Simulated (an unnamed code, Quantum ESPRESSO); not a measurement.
# Gate doping of Cl-SiSi-Cl chair, 1 layer, part 3 of 7

Wanted: induced charge and band edges of Cl-SiSi-Cl chair, 1 layer beside a charged plate.

Quantum ESPRESSO 7.5; plane-wave DFT, PBE, GBRV ultrasoft pseudopotentials; geometry by the unnamed code with PAW datasets.

So far. Step 3 (Ground state: neutral sheet, no gate): The run needed 17 iterations to bring the estimated error under 1e-07 Ry.

### Step 6. Bands along a path: neutral sheet, no gate

The density is frozen and the levels are solved along a path.

Input file g0.bands.in:

```
&control
  prefix = 'g0.bands'
  outdir = './out'
  pseudo_dir = './pseudo'
  calculation = 'bands'
  tefield = .true.
  dipfield = .true.
/
&system
  ibrav = 0
  nat = 4
  ntyp = 2
  ecutwfc = 40
  ecutrho = 200
  occupations = 'smearing'
  smearing = 'fd'
  degauss = 0.004
  edir = 3
  emaxpos = 0.202815
  eopreg = 0.01
  eamp = 0.0
  nbnd = 17
/
&electrons
  conv_thr = 1e-07
  mixing_beta = 0.4
  electron_maxstep = 120
  mixing_mode = 'local-TF'
/
ATOMIC_SPECIES
  Cl  35.4500  cl_pbe_v1.4.uspp.F.UPF
  Si  28.0850  si_pbe_v1.uspp.F.UPF
CELL_PARAMETERS angstrom
  3.94323080656263 0.00000000000000 0.00000000000000
  -1.97161540328131 3.41493805146864 -0.00000000000000
  0.00000000000000 -0.00000000000000 27.00000000000000
ATOMIC_POSITIONS crystal
  Cl  0.666666666667 0.333333333333 0.409566817439
  Si  0.666666666667 0.333333333333 0.486611715343
  Si  0.333333333333 0.666666666667 0.513388197315
  Cl  0.333333333333 0.666666666667 0.590433269903
K_POINTS crystal_b
4
  0.0000000000 0.0000000000 0.0000000000 14
  0.5000000000 0.0000000000 0.0000000000 14
  0.3333333333 0.3333333333 0.0000000000 14
  0.0000000000 0.0000000000 0.0000000000 1
```

Launch:

```console
> cp -r out/g0.save out/g0.bands.save
> cp out/g0.xml out/g0.bands.xml
> OMP_NUM_THREADS=1 mpirun -n 4 pw.x -nk 4 -in g0.bands.in > g0.bands.out
```

The program printed:

```text
[banner, memory and clock lines left out]
Program PWSCF v.7.5 starts

          URL

     Presently no symmetry can be used with electric field

     Atomic positions and unit cell read from directory:
     ./out/g0.bands.save/

     G-vector sticks info

     bravais-lattice index     =            0
     lattice parameter (alat)  =       7.4516  a.u.
     unit-cell volume          =    2453.5527 (a.u.)^3
     number of atoms/cell      =            4
     number of atomic types    =            2
     number of electrons       =        22.00
     number of Kohn-Sham states=           17
     kinetic-energy cutoff     =      40.0000  Ry
     charge density cutoff     =     200.0000  Ry
     Exchange-correlation= SLA  PW   PBE  PBE
                           (   1   4   3   4   0   0   0)

     celldm(1)=   7.451626  celldm(2)=   0.000000  celldm(3)=   0.000000
     celldm(4)=   0.000000  celldm(5)=   0.000000  celldm(6)=   0.000000

     crystal axes: (cart. coord. in units of alat)
               a(1) = (   1.000000   0.000000   0.000000 )
               a(2) = (  -0.500000   0.866025  -0.000000 )
               a(3) = (   0.000000  -0.000000   6.847177 )

     reciprocal axes: (cart. coord. in units 2 pi/alat)
               b(1) = (  1.000000  0.577350  0.000000 )
               b(2) = ( -0.000000  1.154701  0.000000 )
               b(3) = ( -0.000000  0.000000  0.146046 )

     PseudoPot. # 1 for Cl read from file:
     ./pseudo/cl_pbe_v1.4.uspp.F.UPF
     Pseudo is Ultrasoft + core correction, Zval =  7.0
     Generated by new atomic code, or converted to UPF format
     Using radial grid of  909 points,  6 beta functions with:
                l(1) =   0
                l(2) =   0
                l(3) =   1
                l(4) =   1
                l(5) =   2
                l(6) =   2
     Q(r) pseudized with  8 coefficients,  rinner =    1.300   1.300   1.300
                                                       1.300   1.300

     PseudoPot. # 2 for Si read from file:
     ./pseudo/si_pbe_v1.uspp.F.UPF
     Pseudo is Ultrasoft + core correction, Zval =  4.0
     Generated by new atomic code, or converted to UPF format
     Using radial grid of  899 points,  6 beta functions with:
                l(1) =   0
                l(2) =   0
                l(3) =   1
                l(4) =   1
                l(5) =   2
                l(6) =   2
     Q(r) pseudized with  8 coefficients,  rinner =    0.900   0.900   0.900
                                                       0.900   0.900

     atomic species   valence    mass     pseudopotential
     Cl                7.00    35.45000     Cl( 1.00)
     Si                4.00    28.08500     Si( 1.00)

     No symmetry found

   Cartesian axes

     site n.     atom                  positions (alat units)
         1        Cl     tau(   1) = (   0.5000000   0.2886751   2.8043766  )
         2        Si     tau(   2) = (   0.5000000   0.2886751   3.3319166  )
         3        Si     tau(   3) = (  -0.0000000   0.5773503   3.5152599  )
         4        Cl     tau(   4) = (  -0.0000000   0.5773503   4.0428012  )

     number of k points=    43  Fermi-Dirac smearing, width (Ry)=  0.0040
                       cart. coord. in units 2pi/alat
        k(    1) = (   0.0000000   0.0000000   0.0000000), wk =   0.0465116
        k(    2) = (   0.0357143   0.0206197   0.0000000), wk =   0.0465116
        k(    3) = (   0.0714286   0.0412393   0.0000000), wk =   0.0465116
        k(    4) = (   0.1071429   0.0618590   0.0000000), wk =   0.0465116
        k(    5) = (   0.1428571   0.0824786   0.0000000), wk =   0.0465116
        k(    6) = (   0.1785714   0.1030983   0.0000000), wk =   0.0465116
        k(    7) = (   0.2142857   0.1237179   0.0000000), wk =   0.0465116
        k(    8) = (   0.2500000   0.1443376   0.0000000), wk =   0.0465116
        k(    9) = (   0.2857143   0.1649572   0.0000000), wk =   0.0465116
        k(   10) = (   0.3214286   0.1855769   0.0000000), wk =   0.0465116
        k(   11) = (   0.3571429   0.2061965   0.0000000), wk =   0.0465116
        k(   12) = (   0.3928571   0.2268162   0.0000000), wk =   0.0465116
        k(   13) = (   0.4285714   0.2474358   0.0000000), wk =   0.0465116
        k(   14) = (   0.4642857   0.2680555   0.0000000), wk =   0.0465116
        k(   15) = (   0.5000000   0.2886751   0.0000000), wk =   0.0465116
        k(   16) = (   0.4880952   0.3092948   0.0000000), wk =   0.0465116
        k(   17) = (   0.4761905   0.3299144   0.0000000), wk =   0.0465116
        k(   18) = (   0.4642857   0.3505341   0.0000000), wk =   0.0465116
        k(   19) = (   0.4523810   0.3711537   0.0000000), wk =   0.0465116
        k(   20) = (   0.4404762   0.3917734   0.0000000), wk =   0.0465116
        k(   21) = (   0.4285714   0.4123930   0.0000000), wk =   0.0465116
        k(   22) = (   0.4166667   0.4330127   0.0000000), wk =   0.0465116
        k(   23) = (   0.4047619   0.4536324   0.0000000), wk =   0.0465116
        k(   24) = (   0.3928571   0.4742520   0.0000000), wk =   0.0465116
        k(   25) = (   0.3809524   0.4948717   0.0000000), wk =   0.0465116
        k(   26) = (   0.3690476   0.5154913   0.0000000), wk =   0.0465116
        k(   27) = (   0.3571429   0.5361110   0.0000000), wk =   0.0465116
        k(   28) = (   0.3452381   0.5567306   0.0000000), wk =   0.0465116
        k(   29) = (   0.3333333   0.5773503   0.0000000), wk =   0.0465116
        k(   30) = (   0.3095238   0.5361110   0.0000000), wk =   0.0465116
        k(   31) = (   0.2857143   0.4948717   0.0000000), wk =   0.0465116
        k(   32) = (   0.2619048   0.4536324   0.0000000), wk =   0.0465116
        k(   33) = (   0.2380952   0.4123930   0.0000000), wk =   0.0465116
        k(   34) = (   0.2142857   0.3711537   0.0000000), wk =   0.0465116
        k(   35) = (   0.1904762   0.3299144   0.0000000), wk =   0.0465116
        k(   36) = (   0.1666667   0.2886751   0.0000000), wk =   0.0465116
        k(   37) = (   0.1428571   0.2474358   0.0000000), wk =   0.0465116
        k(   38) = (   0.1190476   0.2061965   0.0000000), wk =   0.0465116
        k(   39) = (   0.0952381   0.1649572   0.0000000), wk =   0.0465116
        k(   40) = (   0.0714286   0.1237179   0.0000000), wk =   0.0465116
        k(   41) = (   0.0476190   0.0824786   0.0000000), wk =   0.0465116
        k(   42) = (   0.0238095   0.0412393   0.0000000), wk =   0.0465116
        k(   43) = (   0.0000000   0.0000000   0.0000000), wk =   0.0465116

     Dense  grid:   117049 G-vectors     FFT dimensions: (  36,  36, 240)

     Smooth grid:    83479 G-vectors     FFT dimensions: (  30,  30, 216)

[...]
-5.8964  -5.2705  -3.9480  -1.3610  -0.4416   1.7660   1.9672   2.5037
     2.7699

          k = 0.2857 0.1650 0.0000 ( 10529 PWs)   bands (ev):

   -18.8738 -18.7810 -12.6872  -9.4901  -7.7160  -7.4348  -6.4742  -6.3078
    -5.9242  -5.4945  -4.0350  -1.4200  -0.3847   1.5867   2.3391   2.9576
     2.9965

          k = 0.3214 0.1856 0.0000 ( 10501 PWs)   bands (ev):

   -18.8478 -18.7662 -12.5056  -9.6285  -7.8750  -7.5066  -6.5360  -6.3735
    -5.9507  -5.6855  -4.1104  -1.4981  -0.2983   1.3681   2.6480   3.1689
     3.3356

          k = 0.3571 0.2062 0.0000 ( 10493 PWs)   bands (ev):

   -18.8237 -18.7534 -12.3114  -9.8107  -7.9971  -7.5622  -6.5902  -6.4262
    -5.9744  -5.8429  -4.1731  -1.5762  -0.1976   1.1496   2.8624   3.3861
     3.5975

          k = 0.3929 0.2268 0.0000 ( 10511 PWs)   bands (ev):

   -18.8028 -18.7433 -12.1122 -10.0204  -8.0767  -7.6085  -6.6347  -6.4655
    -5.9942  -5.9665  -4.2224  -1.6434  -0.0908   0.9461   2.9861   3.5446
     3.7631

          k = 0.4286 0.2474 0.0000 ( 10473 PWs)   bands (ev):

   -18.7864 -18.7363 -11.9229 -10.2293  -8.1229  -7.6444  -6.6676  -6.4923
    -6.0557  -6.0090  -4.2578  -1.6940   0.0162   0.7674   3.0481   3.5720
     3.9829

          k = 0.4643 0.2681 0.0000 ( 10447 PWs)   bands (ev):

   -18.7756 -18.7325 -11.7736 -10.3954  -8.1458  -7.6674  -6.6878  -6.5077
    -6.1096  -6.0182  -4.2792  -1.7253   0.1111   0.6284   3.0752   3.5633
     4.2452

          k = 0.5000 0.2887 0.0000 ( 10424 PWs)   bands (ev):

   -18.7718 -18.7313 -11.7134 -10.4620  -8.1527  -7.6753  -6.6946  -6.5126
    -6.1277  -6.0213  -4.2863  -1.7359   0.1557   0.5689   3.0827   3.5584
     4.4906

          k = 0.4881 0.3093 0.0000 ( 10442 PWs)   bands (ev):

   -18.7715 -18.7311 -11.7094 -10.4627  -8.1510  -7.6750  -6.7085  -6.5133
    -6.1256  -6.0238  -4.3083  -1.6926   0.1596   0.5713   3.0416   3.5936
     4.4987

          k = 0.4762 0.3299 0.0000 ( 10434 PWs)   bands (ev):

   -18.7704 -18.7307 -11.6974 -10.4651  -8.1459  -7.6741  -6.7492  -6.5154
    -6.1195  -6.0309  -4.3698  -1.5678   0.1710   0.5784   2.9421   3.6754
     4.5221

          k = 0.4643 0.3505 0.0000 ( 10430 PWs)   bands (ev):

   -18.7685 -18.7299 -11.6774 -10.4696  -8.1374  -7.6727  -6.8140  -6.5190
    -6.1102  -6.0418  -4.4595  -1.3741   0.1900   0.5898   2.8148   3.7728
     4.5587

          k = 0.4524 0.3712 0.0000 ( 10442 PWs)   bands (ev):

   -18.7660 -18.7290 -11.6495 -10.4768  -8.1256  -7.6710  -6.8988  -6.5246
    -6.0986  -6.0555  -4.5653  -1.1256   0.2165   0.6054   2.6747   3.8680
     4.5998

          k = 0.4405 0.3918 0.0000 ( 10440 PWs)   bands (ev):

   -18.7630 -18.7279 -11.6137 -10.4876  -8.1105  -7.6694  -6.9989  -6.5324
    -6.0854  -6.0703  -4.6774  -0.8354   0.2509   0.6244   2.5291   3.9473
     4.6215

          k = 0.4286 0.4124 0.0000 ( 10424 PWs)   bands (ev):

   -18.7594 -18.7267 -11.5701 -10.5031  -8.0922  -7.6682  -7.1092  -6.5427
    -6.0845  -6.0714  -4.7890  -0.5152   0.2949   0.6460   2.3825   3.9949
     4.6256

          k = 0.4167 0.4330 0.0000 ( 10422 PWs)   bands (ev):

   -18.7555 -18.7255 -11.5188 -10.5249  -8.0708  -7.6679  -7.2240  -6.5555
    -6.0965  -6.0573  -4.8955  -0.1801   0.3565   0.6690   2.2385   3.9938
     4.5559

          k = 0.4048 0.4536 0.0000 ( 10424 PWs)   bands (ev):

   -18.7512 -18.7244 -11.4600 -10.5544  -8.0464  -7.6690  -7.3382  -6.5704
    -6.1050  -6.0441  -4.9938   0.1261   0.4737   0.6916   2.1005   3.9344
     4.3681

          k = 0.3929 0.4743 0.0000 ( 10424 PWs)   bands (ev):

   -18.7468 -18.7236 -11.3937 -10.5930  -8.0194  -7.6719  -7.4465  -6.5867
    -6.1090  -6.0330  -5.0815   0.3037   0.7114   0.7419   1.9723   3.8205
     4.1219

          k = 0.3810 0.4949 0.0000 ( 10428 PWs)   bands (ev):

   -18.7424 -18.7231 -11.3202 -10.6423  -7.9904  -7.6770  -7.5441  -6.6031
    -6.1081  -6.0255  -5.1564   0.3904   0.7250   1.1195   1.8583   3.6655
     3.8599

          k = 0.3690 0.5155 0.0000 ( 10430 PWs)   bands (ev):

   -18.7381 -18.7232 -11.2397 -10.7033  -7.9605  -7.6847  -7.6266  -6.6181
    -6.1023  -6.0232  -5.2164   0.4556   0.7281   1.5341   1.7635   3.4840
     3.5963

          k = 0.3571 0.5361 0.0000 ( 10438 PWs)   bands (ev):

   -18.7341 -18.7238 -11.1525 -10.7766  -7.9326  -7.6951  -7.6885  -6.6303
    -6.0917  -6.0275  -5.2597   0.5157   0.7160   1.6930   1.9661   3.2877
     3.3365

          k = 0.3452 0.5567 0.0000 ( 10444 PWs)   bands (ev):

   -18.7305 -18.7252 -11.0588 -10.8621  -7.9125  -7.7228  -7.7081  -6.6383
    -6.0766  -6.0390  -5.2853   0.5747   0.6848   1.6506   2.4077   3.0835
     3.0843

          k = 0.3333 0.5774 0.0000 ( 10446 PWs)   bands (ev):

   -18.7277 -18.7273 -10.9593 -10.9591  -7.9061  -7.7232  -7.7231  -6.6411
    -6.0574  -6.0572  -5.2936   0.6341   0.6342   1.6370   2.8123   2.8791
     2.8794

          k = 0.3095 0.5361 0.0000 ( 10436 PWs)   bands (ev):

   -18.7350 -18.7235 -11.1828 -10.7438  -7.9105  -7.7569  -7.6491  -6.6288
    -6.1071  -6.0075  -5.2644   0.4861   0.7562   1.6820   2.3697   2.4777
     3.7275

          k = 0.2857 0.4949 0.0000 ( 10434 PWs)   bands (ev):

   -18.7470 -18.7231 -11.4338 -10.5116  -7.8936  -7.7885  -7.5293  -6.5909
    -6.1594  -5.9440  -5.1881   0.3033   0.8835   1.7842   1.9459   2.1083
     4.3991

          k = 0.2619 0.4536 0.0000 ( 10438 PWs)   bands (ev):

   -18.7638 -18.7267 -11.6976 -10.2701  -7.8498  -7.8072  -7.3854  -6.5278
    -6.2004  -5.8676  -5.0780   0.1070   1.0087   1.5765   1.7078   1.9882
     4.3708

          k = 0.2381 0.4124 0.0000 ( 10447 PWs)   bands (ev):

   -18.7853 -18.7345 -11.9614 -10.0305  -7.8004  -7.7874  -7.2258  -6.4416
    -6.2226  -5.7775  -4.9415  -0.0948   1.0445   1.3542   1.4071   2.1511
     4.0230

          k = 0.2143 0.3712 0.0000 ( 10461 PWs)   bands (ev):

   -18.8109 -18.7462 -12.2157  -9.8077  -7.7536  -7.7148  -7.0579  -6.3367
    -6.2230  -5.6704  -4.7820  -0.2999   0.8339   1.1288   1.4401   2.3379
     3.6962

          k = 0.1905 0.3299 0.0000 ( 10489 PWs)   bands (ev):

   -18.8398 -18.7614 -12.4535  -9.6188  -7.6523  -7.6393  -6.8889  -6.2212
    -6.2018  -5.5389  -4.6018  -0.5077   0.5930   0.8832   1.6188   2.5158
     3.3958

          k = 0.1667 0.2887 0.0000 ( 10513 PWs)   bands (ev):

   -18.8707 -18.7790 -12.6702  -9.4768  -7.5672  -7.4880  -6.7246  -6.1616
    -6.1069  -5.3717  -4.4044  -0.7172   0.3895   0.6687   1.8159   2.6355
     3.1020

          k = 0.1429 0.2474 0.0000 ( 10501 PWs)   bands (ev):

   -18.9019 -18.7978 -12.8624  -9.3840  -7.5037  -7.2658  -6.5686  -6.1072
    -6.0059  -5.1577  -4.1961  -0.9268   0.2334   0.4821   1.9958   2.5916
     2.8047

          k = 0.1190 0.2062 0.0000 ( 10513 PWs)   bands (ev):

   -18.9320 -18.8167 -13.0277  -9.3320  -7.4520  -7.0048  -6.4244  -6.0439
    -5.9248  -4.8917  -3.9871  -1.1360   0.1282   0.3206   2.0952   2.1593
     2.5888

          k = 0.0952 0.1650 0.0000 ( 10543 PWs)   bands (ev):

   -18.9593 -18.8343 -13.1646  -9.3079  -7.4129  -6.7320  -6.2983  -5.9757
    -5.8642  -4.5766  -3.7908  -1.3460   0.0734   0.1819   1.5394   2.0711
     2.4426

          k = 0.0714 0.1237 0.0000 ( 10551 PWs)   bands (ev):

   -18.9822 -18.8494 -13.2721  -9.2999  -7.3855  -6.4768  -6.1986  -5.9058
    -5.8218  -4.2231  -3.6219  -1.5609   0.0628   0.0631   0.9434   1.9842
     2.3223

          k = 0.0476 0.0825 0.0000 ( 10513 PWs)   bands (ev):

   -18.9996 -18.8610 -13.3493  -9.2996  -7.3679  -6.2675  -6.1304  -5.8412
    -5.7948  -3.8556  -3.4931  -1.7849  -0.0453   0.0822   0.4677   1.8979
     2.2334

          k = 0.0238 0.0412 0.0000 ( 10483 PWs)   bands (ev):

   -19.0104 -18.8682 -13.3957  -9.3015  -7.3582  -6.1289  -6.0922  -5.7943
    -5.7810  -3.5320  -3.4130  -1.9994  -0.1572   0.1092   0.1953   1.8389
     2.1793

          k = 0.0000 0.0000 0.0000 ( 10501 PWs)   bands (ev):

   -19.0141 -18.8707 -13.4113  -9.3024  -7.3551  -6.0800  -6.0800  -5.7772
    -5.7772  -3.3859  -3.3859  -2.1052  -0.2173   0.1214   0.1214   1.8181
     2.1611

     XML data file, pseudopotentials, collected wavefunctions

[key lines of the parts left out:]
Dipole field         -0.0000 Ry au,
```

Hardware: 4 MPI ranks of Arm Neoverse V2, shared host.

Band numbers count within the set of bands kept for display. Electronic bands along the path, in eV, zero at the highest filled level of the SCF mesh; v1 is the highest filled band, c1 the lowest empty one:

```csv
point,v4,v3,v2,v1,c1,c2,c3,c4
Γ,-2.39,-2.39,0.00,0.00,1.28,3.17,3.51,3.51
halfway,-2.84,-2.51,-1.88,-0.56,2.02,2.94,5.15,5.35
M,-3.13,-2.74,-2.64,-0.90,1.65,3.54,3.95,6.47
halfway,-3.17,-2.71,-2.67,-1.51,3.21,3.74,4.05,5.62
K,-3.26,-2.67,-2.67,-1.91,4.02,4.02,5.02,6.20
halfway,-2.78,-2.72,-1.99,-1.02,2.67,3.78,4.05,5.20
Γ,-2.39,-2.39,0.00,0.00,1.28,3.17,3.51,3.51
```

Along this path the valence top lies at Γ and the conduction bottom at Γ.

[end of part 3 of 7]

[Logs are printed without paths, hosts, clocks, repeated set-up lines and the standing remarks that a program may print on its own settings, such as how far it seeks lower states.]

[Hosts, paths, dates, database ids (printed as entryN), source tags and the programs' standing remarks are cut or masked in the printed files.]

[Maps of the electrostatic potential energy from the unnamed code leave out the sawtooth potential of an applied field or a dipole correction, so their vacuum need not be flat; planar profiles and work functions include it.]
